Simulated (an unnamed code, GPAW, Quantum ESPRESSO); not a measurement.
# Simulated XPS, UPS and emission spectra of Al2Cu, part 6 of 7

Wanted: projected DOS of Al2Cu, weighted into photoemission and X-ray emission spectra, at several levels of theory.

unnamed code, Quantum ESPRESSO 7.5 and GPAW 26.7.0; DFT, LDA, plane-wave PAW, default files, scalar-relativistic (the session's first sound run).

So far. Step 3 (With PBEsol): Of the bands kept, 5 cross the Fermi level on this path. Step 5 (Quantum ESPRESSO: self-consistent run): The run ends at a pressure of -6.33 GPa, with forces up to 0.12 eV/Å.

### Step 8. Quantum ESPRESSO: bands

Level of this step: DFT, LDA, plane waves, ultrasoft GBRV pseudopotentials, scalar-relativistic (Quantum ESPRESSO).

The bands are solved at chosen points on the fixed potential.

bands.in reads:

```
&control
  calculation = 'bands'
  prefix = 'pes'
  outdir = './tmp'
  pseudo_dir = './pp'
  verbosity = 'high'
/
&system
  ibrav = 0
  nat = 6
  ntyp = 2
  ecutwfc = 40.0
  ecutrho = 200.0
  occupations = 'smearing'
  nbnd = 41
  smearing = 'fd'
  degauss = 0.00367
/
&electrons
  conv_thr = 3.6e-08
  mixing_beta = 0.5
  electron_maxstep = 120
  diago_full_acc = .true.
/
ATOMIC_SPECIES
Cu 63.5460 cu_lda_v1.2.uspp.F.UPF
Al 26.9815 al_lda_v1.uspp.F.UPF
CELL_PARAMETERS angstrom
 -3.033500000 3.033500000 2.438500000
 3.033500000 -3.033500000 2.438500000
 3.033500000 3.033500000 -2.438500000
ATOMIC_POSITIONS crystal
Cu 0.250000000 0.250000000 0.000000000
Cu 0.750000000 0.750000000 0.000000000
Al 0.341900000 0.158100000 0.500000000
Al 0.841900000 0.341900000 0.183800000
Al 0.658100000 0.841900000 0.500000000
Al 0.158100000 0.658100000 0.816200000
K_POINTS crystal
91
 0.00000000 0.00000000 0.00000000 1
 0.00000000 0.00000000 0.04545455 1
 0.00000000 0.00000000 0.09090909 1
 0.00000000 0.00000000 0.13636364 1
 0.00000000 0.00000000 0.18181818 1
 0.00000000 0.00000000 0.22727273 1
 ! [... 83 more points ...]
 0.00000000 0.04545455 0.00000000 1
 0.00000000 0.00000000 0.00000000 1
```

Command:

```sh
$ OMP_NUM_THREADS=1 mpirun -n 4 pw.x -nk 4 -in bands.in > bands.out
```

The log of the run:

```text
[banner, memory and clock lines left out]
Program PWSCF v.7.5 starts

          URL

     Atomic positions and unit cell read from directory:
     ./tmp/pes.save/

     Message from routine setup:
     using ibrav=0 with symmetry is DISCOURAGED, use correct ibrav instead

     G-vector sticks info

     bravais-lattice index     =            0
     lattice parameter (alat)  =       9.3251  a.u.
     unit-cell volume          =     605.7136 (a.u.)^3
     number of atoms/cell      =            6
     number of atomic types    =            2
     number of electrons       =        50.00
     number of Kohn-Sham states=           41
     kinetic-energy cutoff     =      40.0000  Ry
     charge density cutoff     =     200.0000  Ry
     Exchange-correlation= SLA  PZ   NOGX NOGC
                           (   1   1   0   0   0   0   0)

     celldm(1)=   9.325090  celldm(2)=   0.000000  celldm(3)=   0.000000
     celldm(4)=   0.000000  celldm(5)=   0.000000  celldm(6)=   0.000000

     crystal axes: (cart. coord. in units of alat)
               a(1) = (  -0.614738   0.614738   0.494161 )
               a(2) = (   0.614738  -0.614738   0.494161 )
               a(3) = (   0.614738   0.614738  -0.494161 )

     reciprocal axes: (cart. coord. in units 2 pi/alat)
               b(1) = (  0.000000  0.813355  1.011816 )
               b(2) = (  0.813355  0.000000  1.011816 )
               b(3) = (  0.813355  0.813355  0.000000 )

     PseudoPot. # 1 for Cu read from file:
     ./pp/cu_lda_v1.2.uspp.F.UPF
     Pseudo is Ultrasoft + core correction, Zval = 19.0
     Generated by new atomic code, or converted to UPF format
     Using radial grid of  867 points,  6 beta functions with:
                l(1) =   0
                l(2) =   0
                l(3) =   1
                l(4) =   1
                l(5) =   2
                l(6) =   2
     Q(r) pseudized with  8 coefficients,  rinner =    1.150   1.150   1.150
                                                       1.150   1.150

     PseudoPot. # 2 for Al read from file:
     ./pp/al_lda_v1.uspp.F.UPF
     Pseudo is Ultrasoft + core correction, Zval =  3.0
     Generated by new atomic code, or converted to UPF format
     Using radial grid of  893 points,  3 beta functions with:
                l(1) =   0
                l(2) =   1
                l(3) =   2
     Q(r) pseudized with  8 coefficients,  rinner =    0.900   0.900   0.900
                                                       0.900   0.900

     atomic species   valence    mass     pseudopotential
     Cu               19.00    63.54600     Cu( 1.00)
     Al                3.00    26.98150     Al( 1.00)

     16 Sym. Ops., with inversion, found ( 8 have fractional translation)

                                    s                        frac. trans.

      isym =  1     identity

 cryst.   s( 1) = (     1          0          0      )
                  (     0          1          0      )
                  (     0          0          1      )

 cart.    s( 1) = (  1.0000000  0.0000000  0.0000000 )
                  (  0.0000000  1.0000000 -0.0000000 )
                  (  0.0000000  0.0000000  1.0000000 )

      isym =  2     180 deg rotation - cart. axis [0,0,1]

 cryst.   s( 2) = (     0          1          0      )
                  (     1          0          0      )
                  (    -1         -1         -1      )

 cart.    s( 2) = ( -1.0000000 -0.0000000  0.0000000 )
                  ( -0.0000000 -1.0000000 -0.0000000 )
                  ( -0.0000000 -0.0000000  1.0000000 )

      isym =  3     180 deg rotation - cart. axis [0,1,0]

 cryst.   s( 3) = (     0          0          1      )    f =(  0.5000000 )
                  (    -1         -1         -1      )       (  0.5000000 )
                  (     1          0          0      )       (  0.0000000 )

 cart.    s( 3) = ( -1.0000000  0.0000000 -0.0000000 )    f =(  0.0000000 )
                  ( -0.0000000  1.0000000  0.0000000 )       (  0.0000000 )
                  ( -0.0000000  0.0000000 -1.0000000 )       (  0.4941611 )

      isym =  4     180 deg rotation - cart. axis [1,0,0]

 cryst.   s( 4) = (    -1         -1         -1      )    f =(  0.5000000 )
                  (     0          0          1      )       (  0.5000000 )
                  (     0          1          0      )       (  0.0000000 )

 cart.    s( 4) = (  1.0000000 -0.0000000 -0.0000000 )    f =(  0.0000000 )
                  (  0.0000000 -1.0000000  0.0000000 )       (  0.0000000 )
                  ( -0.0000000 -0.0000000 -1.0000000 )       (  0.4941611 )

      isym =  5     180 deg rotation - cart. axis [1,1,0]

 cryst.   s( 5) = (    -1          0          0      )    f =(  0.5000000 )
                  (     0         -1          0      )       (  0.5000000 )
                  (     1          1          1      )       (  0.0000000 )

 cart.    s( 5) = (  0.0000000  1.0000000 -0.0000000 )    f =(  0.0000000 )
                  (  1.0000000  0.0000000  0.0000000 )       (  0.0000000 )
                  (  0.0000000  0.0000000 -1.0000000 )       (  0.4941611 )

      isym =  6     180 deg rotation - cart. axis [1,-1,0]

 cryst.   s( 6) = (     0         -1          0      )    f =(  0.5000000 )
                  (    -1          0          0      )       (  0.5000000 )
                  (     0          0         -1      )       (  0.0000000 )

 cart.    s( 6) = ( -0.0000000 -1.0000000 -0.0000000 )    f =(  0.0000000 )
                  ( -1.0000000 -0.0000000  0.0000000 )       (  0.0000000 )
                  ( -0.0000000 -0.0000000 -1.0000000 )       (  0.4941611 )

      isym =  7      90 deg rotation - cart. axis [0,0,-1]

 cryst.   s( 7) = (     1          1          1      )
                  (     0          0         -1      )
                  (    -1          0          0      )

 cart.    s( 7) = ( -0.0000000  1.0000000  0.0000000 )
                  ( -1.0000000  0.0000000 -0.0000000 )
                  ( -0.0000000  0.0000000  1.0000000 )

      isym =  8      90 deg rotation - cart. axis [0,0,1]

 cryst.   s( 8) = (     0          0         -1      )
                  (     1          1          1      )
                  (     0         -1          0      )

 cart.    s( 8) = (  0.0000000 -1.0000000  0.0000000 )
                  (  1.0000000 -0.0000000 -0.0000000 )
                  (  0.0000000  0.0000000  1.0000000 )

      isym =  9     inversion

 cryst.   s( 9) = (    -1          0          0      )
[...]
cart.    s( 9) = ( -1.0000000 -0.0000000 -0.0000000 )
[...]
isym = 10     inv. 180 deg rotation - cart. axis [0,0,1]

 cryst.   s(10) = (     0         -1          0      )
[...]
Computing kpt #:     4  of    23 on this pool

     Computing kpt #:     5  of    23 on this pool

     Computing kpt #:     6  of    23 on this pool

     Computing kpt #:     7  of    23 on this pool

     Computing kpt #:     8  of    23 on this pool

     Computing kpt #:     9  of    23 on this pool

     Computing kpt #:    10  of    23 on this pool

     Computing kpt #:    11  of    23 on this pool

     Computing kpt #:    12  of    23 on this pool

     Computing kpt #:    13  of    23 on this pool

     Computing kpt #:    14  of    23 on this pool

     Computing kpt #:    15  of    23 on this pool

     Computing kpt #:    16  of    23 on this pool

     Computing kpt #:    17  of    23 on this pool

     Computing kpt #:    18  of    23 on this pool

     Computing kpt #:    19  of    23 on this pool

     Computing kpt #:    20  of    23 on this pool

     Computing kpt #:    21  of    23 on this pool

     Computing kpt #:    22  of    23 on this pool

     Computing kpt #:    23  of    23 on this pool

     ethr =  7.20E-11,  avg # of iterations = 46.2

     End of band structure calculation

          k = 0.0000 0.0000 0.0000 (  2597 PWs)   bands (ev):

  -103.0086-102.9992 -60.8504 -60.8504 -60.8441 -60.8413 -60.8413 -60.7459
    -0.9166   4.5138   4.7126   4.7126   4.7165   5.6321   5.7699   6.0729
     6.3702   6.6237   6.6237   6.9055   6.9055   7.8178   8.4631   8.6661
     8.6661   9.0457   9.3546   9.9351  11.2260  11.2260  11.4549  15.0022
    15.0022  15.6135  15.8993  21.4231  22.4027  22.5588  22.5588  22.6072
    22.9868

          k = 0.0370 0.0370 0.0000 (  2591 PWs)   bands (ev):

  -103.0086-102.9992 -60.8504 -60.8504 -60.8441 -60.8413 -60.8413 -60.7459
    -0.8997   4.4949   4.7067   4.7093   4.7180   5.6219   5.7728   6.0671
     6.3516   6.6235   6.6237   6.6920   6.9301   7.9930   8.4185   8.5859
     8.6864   9.0920   9.3877  10.0426  11.2773  11.2939  11.4904  14.6193
    14.6966  16.0178  16.2398  21.3510  21.8908  22.1989  22.8791  22.9095
    22.9108

          k = 0.0739 0.0739 0.0000 (  2589 PWs)   bands (ev):

  -103.0086-102.9992 -60.8504 -60.8504 -60.8441 -60.8413 -60.8413 -60.7459
    -0.8492   4.4153   4.6924   4.6979   4.7340   5.5939   5.7814   6.0465
     6.3043   6.3221   6.6230   6.6238   7.0014   8.2325   8.2970   8.3992
     8.7415   9.1292   9.6183  10.3113  11.4246  11.4853  11.5971  14.0596
    14.1944  16.6393  16.8476  21.1022  21.2525  21.7796  22.6366  22.6586
    22.9986

          k = 0.1109 0.1109 0.0000 (  2599 PWs)   bands (ev):

  -103.0086-102.9992 -60.8504 -60.8504 -60.8441 -60.8413 -60.8413 -60.7459
    -0.7650   4.2320   4.6770   4.6958   4.7601   5.5539   5.7957   6.0018
     6.0020   6.2499   6.6222   6.6238   7.1129   8.1253   8.1771   8.3706
     8.8176   9.0881  10.1035  10.6699  11.6528  11.7728  11.7759  13.5068
    13.7054  17.2867  17.5161  20.5895  20.6418  21.3118  22.1103  22.4887
    22.6764

          k = 0.1479 0.1479 0.0000 (  2602 PWs)   bands (ev):

  -103.0086-102.9992 -60.8504 -60.8504 -60.8441 -60.8413 -60.8413 -60.7459
[...]
22.4068

          k = 0.1849 0.1849 0.0000 (  2598 PWs)   bands (ev):

  -103.0086-102.9992 -60.8504 -60.8504 -60.8441 -60.8413 -60.8413 -60.7459
[...]
22.3752

          k = 0.2218 0.2218 0.0000 (  2590 PWs)   bands (ev):

  -103.0086-102.9992 -60.8504 -60.8504 -60.8441 -60.8413 -60.8413 -60.7459
[...]
22.3607

          k = 0.2588 0.2588 0.0000 (  2598 PWs)   bands (ev):

  -103.0086-102.9992 -60.8504 -60.8504 -60.8441 -60.8413 -60.8413 -60.7459
[...]
21.8291

          k = 0.2958 0.2958 0.0000 (  2596 PWs)   bands (ev):

  -103.0086-102.9992 -60.8504 -60.8504 -60.8441 -60.8413 -60.8413 -60.7459
[...]
21.9410

          k = 0.3327 0.3327 0.0000 (  2598 PWs)   bands (ev):

  -103.0086-102.9992 -60.8504 -60.8504 -60.8441 -60.8413 -60.8413 -60.7459
[...]
22.4034

          k = 0.3697 0.3697 0.0000 (  2590 PWs)   bands (ev):

  -103.0086-102.9992 -60.8504 -60.8504 -60.8441 -60.8413 -60.8413 -60.7459
[...]
22.9293

          k = 0.4067 0.4067 0.0000 (  2584 PWs)   bands (ev):

  -103.0086-102.9992 -60.8504 -60.8504 -60.8441 -60.8413 -60.8413 -60.7459
[...]
23.1507

          k = 0.4436 0.3697 0.0000 (  2580 PWs)   bands (ev):

  -103.0086-102.9992 -60.8504 -60.8504 -60.8441 -60.8413 -60.8413 -60.7459
[...]
23.0142

          k = 0.4806 0.3327 0.0000 (  2586 PWs)   bands (ev):

  -103.0086-102.9992 -60.8504 -60.8504 -60.8441 -60.8413 -60.8413 -60.7459
[...]
22.6613

          k = 0.5176 0.2958 0.0000 (  2586 PWs)   bands (ev):

  -103.0086-102.9992 -60.8504 -60.8504 -60.8441 -60.8413 -60.8413 -60.7459
[...]
22.2592

          k = 0.5546 0.2588 0.0000 (  2594 PWs)   bands (ev):

  -103.0086-102.9992 -60.8504 -60.8504 -60.8441 -60.8413 -60.8413 -60.7459
[...]
21.8635

          k = 0.5915 0.2218-0.0000 (  2572 PWs)   bands (ev):

[...]
k = 0.6655 0.1479-0.0000 (  2586 PWs)   bands (ev):

[...]
k = 0.7394 0.0739-0.0000 (  2580 PWs)   bands (ev):

[...]
k = 0.7394-0.0000 0.0000 (  2578 PWs)   bands (ev):

[...]
k = 0.6655 0.0000-0.0000 (  2580 PWs)   bands (ev):

[...]
k = 0.5176-0.0000-0.0000 (  2586 PWs)   bands (ev):

[...]
k = 0.3697 0.0000-0.0000 (  2589 PWs)   bands (ev):

[...]
k = 0.0739-0.0000 0.0000 (  2595 PWs)   bands (ev):

[...]
k =-0.0000-0.0000 0.2271 (  2601 PWs)   bands (ev):

[...]
k =-0.0000-0.0000 0.4543 (  2605 PWs)   bands (ev):

[...]
k =-0.0000-0.0000 0.6814 (  2589 PWs)   bands (ev):

[...]
k = 0.8134-0.0000 0.0976 (  2606 PWs)   bands (ev):

[...]
k = 0.8134-0.0000 0.0325 (  2590 PWs)   bands (ev):

[...]
23.1508

          k = 0.4067 0.4067 0.0460 (  2584 PWs)   bands (ev):

  -103.0085-102.9992 -60.8503 -60.8503 -60.8436 -60.8414 -60.8413 -60.7464
[...]
22.9328

          k = 0.4067 0.4067 0.0920 (  2576 PWs)   bands (ev):

  -103.0084-102.9994 -60.8502 -60.8502 -60.8421 -60.8415 -60.8415 -60.7479
[...]
22.4275

          k = 0.4067 0.4067 0.1380 (  2570 PWs)   bands (ev):

  -103.0081-102.9996 -60.8500 -60.8499 -60.8417 -60.8417 -60.8397 -60.7503
[...]
21.8770

          k = 0.4067 0.4067 0.1840 (  2582 PWs)   bands (ev):

  -103.0078-102.9999 -60.8497 -60.8496 -60.8421 -60.8420 -60.8363 -60.7537
[...]
21.3915

          k = 0.4067 0.4067 0.2300 (  2578 PWs)   bands (ev):

  -103.0074-103.0003 -60.8493 -60.8493 -60.8424 -60.8424 -60.8321 -60.7579
[...]
20.7415

          k = 0.4067 0.4067 0.2759 (  2586 PWs)   bands (ev):

  -103.0069-103.0008 -60.8488 -60.8488 -60.8429 -60.8429 -60.8272 -60.7629
[...]
5.8715   5.9899   6.0944   6.1543   6.3348   6.3872   9.1258   9.1928
    10.9290  10.9638  11.3152  11.5817  12.4088  12.4626  13.1362  13.8201
    17.3608  17.6174  17.8137  18.4376  18.9332  19.1493  19.6816  19.9422
    20.1000

          k = 0.4067 0.4067 0.3219 (  2570 PWs)   bands (ev):

  -103.0064-103.0013 -60.8483 -60.8483 -60.8434 -60.8434 -60.8216 -60.7685
     1.6172   1.7727   3.5690   3.7876   5.2029   5.2938   5.4706   5.7317
     5.8362   5.9489   6.0400   6.0406   6.2229   6.3242   9.3009   9.4346
    11.0507  11.0917  11.4196  12.0131  12.0478  12.5997  12.8168  13.6900
    17.5421  17.7171  17.7647  18.3920  18.8899  19.4567  19.5687  19.9170
    20.4017

          k = 0.4067 0.4067 0.3679 (  2592 PWs)   bands (ev):

  -103.0058-103.0019 -60.8477 -60.8477 -60.8440 -60.8439 -60.8154 -60.7746
     1.8130   1.9423   3.3142   3.4544   5.3049   5.3629   5.5131   5.7577
[... further rows ...]
```

The electronic bands at the labelled points (eV, zero at the Fermi level; # counts the bands kept):

| point | #13 | #14 | #15 | #16 | #17 | #18 | #19 | #20 |
| --- | --- | --- | --- | --- | --- | --- | --- | --- |
| Γ | -2.90 | -1.99 | -1.34 | -1.14 | -1.14 | -0.76 | -0.45 | 0.13 |
| 0.45 of the way | -2.38 | -2.08 | -2.06 | -1.32 | -0.85 | -0.83 | 1.47 | 1.73 |
| X | -2.81 | -2.73 | -1.43 | -1.25 | -1.04 | -0.63 | 0.80 | 1.22 |
| 0.45 of the way | -3.19 | -3.19 | -2.71 | -2.02 | 0.19 | 0.35 | 3.50 | 3.65 |
| M | -3.31 | -3.19 | -3.19 | -1.77 | 2.50 | 2.98 | 2.98 | 3.38 |
| 0.45 of the way | -3.19 | -3.19 | -1.91 | -1.75 | 0.29 | 0.55 | 1.65 | 2.18 |
| Γ | -2.90 | -1.99 | -1.34 | -1.14 | -1.14 | -0.76 | -0.45 | 0.13 |
| 0.55 of the way | -3.12 | -3.12 | -2.90 | -1.05 | -1.05 | -1.05 | 0.02 | 4.22 |
| Z | -3.27 | -3.22 | -3.22 | -1.01 | 1.47 | 1.78 | 1.78 | 2.03 |
| jump to Z0 | -3.27 | -3.22 | -3.22 | -1.01 | 1.47 | 1.78 | 1.78 | 2.03 |
| 0.45 of the way | -3.30 | -3.20 | -3.20 | -1.56 | 2.10 | 2.48 | 2.48 | 2.69 |
| M | -3.31 | -3.19 | -3.19 | -1.77 | 2.50 | 2.98 | 2.98 | 3.38 |
| jump to X | -2.81 | -2.73 | -1.43 | -1.25 | -1.04 | -0.63 | 0.80 | 1.22 |
| 0.45 of the way | -3.36 | -3.36 | -0.83 | -0.83 | 0.77 | 1.02 | 1.25 | 1.42 |
| P | -3.71 | -3.71 | 0.39 | 0.39 | 0.78 | 0.78 | 1.91 | 1.91 |
| 0.45 of the way | -3.56 | -3.56 | -1.02 | -1.02 | 0.40 | 0.40 | 2.60 | 2.60 |
| N | -3.06 | -3.06 | -2.56 | -2.56 | 0.23 | 0.23 | 4.01 | 4.01 |
| 0.45 of the way | -3.07 | -2.64 | -2.53 | -2.17 | -0.61 | 0.12 | 1.01 | 2.17 |
| Γ | -2.90 | -1.99 | -1.34 | -1.14 | -1.14 | -0.76 | -0.45 | 0.13 |

Of the bands kept, 5 cross the Fermi level on this path.

[end of part 6 of 7]

[Logs are printed without paths, hosts, clocks, repeated set-up lines and the standing remarks that a program may print on its own settings, such as how far it seeks lower states.]

[Hosts, paths, dates, database ids (printed as entryN), source tags and the programs' standing remarks are cut or masked in the printed files.]

[Maps of the electrostatic potential energy from the unnamed code leave out the sawtooth potential of an applied field or a dipole correction, so their vacuum need not be flat; work functions include it.]

[Peak lists hold at most the 14 tallest peaks of each spectrum; further lines can be left out.]
